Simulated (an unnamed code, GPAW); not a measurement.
# 1T-MnS2 under 1T-ZrO2, AA' in an electric field, part 2 of 2

Aim: the dipole that a field along the normal induces in 1T-MnS2 under 1T-ZrO2, AA'.

GPAW 26.7.0 and the unnamed code; unnamed-code plane waves; layer without images along its normal, relaxation of atoms and in-plane cell, with D3(BJ) dispersion (the session's first sound run).

So far. Step 5 (Field on): The dipole is now -0.0432 e Å, against -0.0038 in the run without a field. Step 8 (In a field): The dipole is now 0.0367 e Å, against -0.0038 in the run without a field.

## (9) Field on (continued)

The electrostatic potential energy of an electron (without an applied field's), less the Fermi level, planar mean oscillates, so the rows of the table below give means over windows of 1 Å about each position, cut where the curve ends. Its maxima inside the range that stand out by 2 % of the span (Å: eV): 0.7: 6.65, 8.7: -5.44, 10.0: -5.89, 12.2: 4.97. Its minima: 8.0: -16.9, 9.3: -11.8, 10.7: -17.5, 14.4: -22.3.

Electrostatic potential energy of an electron (without an applied field's), less the Fermi level, planar mean against z; means over each step:

z (Å), electrostatic potential energy of an electron (without an applied field's), less the Fermi level, planar mean (eV) and a bar from the least value:
```
        0        6.4 ##############################
        1        6.6 ##############################
        2        6.6 ##############################
        3        6.6 ##############################
        4        6.6 ##############################
        5        6.6 ##############################
        6        6.5 ##############################
        7        3.5 ##########################
        8      -11.5 #######
        9       -8.5 ##########
       10       -8.6 ##########
       11       -8.8 ##########
       12        4.3 ###########################
       13       -1.8 ###################
       14      -16.6 
       15      -14.3 ###
       16        1.0 #######################
       17        5.0 ############################
       18        5.1 ############################
       19        5.2 ############################
       20        5.2 ############################
       21        5.2 ############################
       22        5.2 ############################
       23        5.3 ############################
```

The dipole is now 0.0767 e Å, against -0.0038 in the run without a field.

## (10) Field on

Input file run.py:

```python
import json
import numpy as np
from ase import Atoms
from gpaw import GPAW, PW
from gpaw.external import ConstantElectricField

slab = Atoms(
    ['S', 'Mn', 'S', 'O', 'Zr', 'O'],
    positions=[
        [1.63778, 0.94557, 8.00000],
        [0.00000, -0.00000, 9.34630],
        [0.00000, 1.89115, 10.68101],
        [1.63778, 0.94557, 13.44190],
        [0.00000, 1.89115, 14.39530],
        [-0.00000, 0.00000, 15.35948]],
    cell=[[3.27556, -0.0, 0.0], [-1.63778, 2.83672, -0.0], [0.0, -0.0, 23.3595]],
    pbc=[True, True, False],
    magmoms=[0.0, 4.0, 0.0, 0.0, 0.0, 0.0])

slab.calc = GPAW(mode=PW(500), xc='PBE', kpts={'size': (12, 12, 1), 'gamma': True},
                 occupations={'name': 'fermi-dirac', 'width': 0.05}, nbands='140%',
                 convergence={'density': 1e-05}, maxiter=200,
                 poissonsolver={'dipolelayer': 'xy'},
                 external=ConstantElectricField(0.3, [0, 0, 1]),
                 symmetry={'tolerance': 1e-3}, txt='slab.txt')
result = {}
energy = slab.get_potential_energy()
fermi = slab.calc.get_fermi_level()
v = slab.calc.get_electrostatic_potential().mean((0, 1)) - fermi
n = slab.calc.get_pseudo_density().mean((0, 1))
L = slab.cell[2, 2]
z = np.arange(len(v)) * L / len(v)
low, high = slab.positions[:, 2].min(), slab.positions[:, 2].max()
below, above = np.interp([low - 5.8, high + 5.8], z, v)
slopes = [np.interp(x, z, np.gradient(v, z)) for x in (low - 5.8, high + 5.8)]
eps = np.array([[slab.calc.get_eigenvalues(k, s) for k in range(len(slab.calc.get_ibz_k_points()))]
                for s in range(slab.calc.get_number_of_spins())]) - fermi
top, bottom = eps[eps < 0].max(), eps[eps > 0].min()
dipole = slab.get_dipole_moment()[2]
print(f'energy {energy:.4f} eV, Fermi level {fermi:.4f} eV, dipole {dipole:.5f} e A')
print(f'potential 5.8 A off the faces, from the Fermi level: lower {below:.4f} eV, upper {above:.4f} eV')
print(f'slope of the potential there: lower {slopes[0]:.5f}, upper {slopes[1]:.5f} eV/A')
print(f'nearest levels on the mesh: {top:.4f} and {bottom:.4f} eV')
print('magnetic moment', round(slab.get_magnetic_moment(), 3))
result.update(energy=energy, fermi=fermi, dipole=dipole, below=below, above=above, slopes=slopes, edges=[top, bottom],
              z=z.tolist(), v=v.tolist(), n=n.tolist(), positions=slab.positions.tolist(),
              forces=slab.get_forces(apply_constraint=False).tolist(), moments=slab.get_magnetic_moments().tolist())
json.dump(result, open('result.json', 'w'))
```

Started as:

```sh
OMP_NUM_THREADS=1 OPENBLAS_NUM_THREADS=1 python run.py
```

The electrostatic potential energy of an electron (without an applied field's), less the Fermi level, planar mean oscillates, so the rows of the table below give means over windows of 1 Å about each position, cut where the curve ends. Its maxima inside the range that stand out by 2 % of the span (Å: eV): 0.7: 7.12, 8.7: -5.14, 10.0: -5.72, 12.2: 4.97. Its minima: 8.0: -16.6, 9.3: -11.6, 10.7: -17.4, 14.4: -22.4.

The electrostatic potential energy of an electron (without an applied field's), less the Fermi level, planar mean by z; means over each step:

| z (Å) | electrostatic potential energy of an electron (without an applied field's), less the Fermi level, planar mean (eV) |
| --- | --- |
| 0 | 6.69 |
| 1 | 7.12 |
| 2 | 7.12 |
| 3 | 7.12 |
| 4 | 7.12 |
| 5 | 7.11 |
| 6 | 6.97 |
| 7 | 3.97 |
| 8 | -11.2 |
| 9 | -8.27 |
| 10 | -8.47 |
| 11 | -8.75 |
| 12 | 4.33 |
| 13 | -1.84 |
| 14 | -16.7 |
| 15 | -14.5 |
| 16 | 0.708 |
| 17 | 4.73 |
| 18 | 4.84 |
| 19 | 4.85 |
| 20 | 4.85 |
| 21 | 4.85 |
| 22 | 4.85 |
| 23 | 5.01 |

The dipole is now 0.117 e Å, against -0.0038 in the run without a field.

## (11) The series

The members are put on one axis.

This step: induced dipole against applied field (GPAW 26.7.0).

Dipole along the normal against field:

| field (V/Å) | dipole along the normal (e·Å) |
| --- | --- |
| -0.200 | -0.0831 |
| -0.100 | -0.0432 |
| -0.050 | -0.0232 |
| 0.000 | -0.00377 |
| 0.050 | 0.0167 |
| 0.100 | 0.0367 |
| 0.200 | 0.0767 |
| 0.300 | 0.117 |

## (12) What came out

| Quantity | Value |
| --- | --- |
| work function, upper and lower face | 5.766 and 5.702 eV |
| dipole along the normal | -0.00377 e Å |
| induced dipole per field | 0.400 e Å per V/Å |
| out-of-plane polarisability per area, α/(ε0 A) | 7.79 Å |

What this shows: The field induces 0.400 e Å per V/Å, a polarisable thickness α/(ε0 A) of 7.79 Å beside 7.36 Å between the outermost nuclei. A perfect conductor would give the distance between its two image planes; a dielectric of thickness t gives t(1 - 1/ε). The two faces differ by 0.064 eV, the step that the slab's dipole makes (e p/(ε0 A) gives 0.073 eV), so the dipole layer is needed. The induced dipole is linear in the field over this range. The layers' spacing was relaxed with a D3(BJ) dispersion term, which the later single points do not need. The two layers were forced onto one 1×1 cell, so each is strained from its own lattice constant, in some pairs by much; the numbers describe this forced stack. One magnetic start was tried; another order may lie lower. The layer's cell and atoms come from the relaxation; spin-orbit coupling and temperature are left out.

[Logs are printed without paths, hosts, clocks, repeated set-up lines and the standing remarks that a program may print on its own settings, such as how far it seeks lower states.]

[Hosts, paths, dates, database ids (printed as entryN), source tags and the programs' standing remarks are cut or masked in the printed files.]
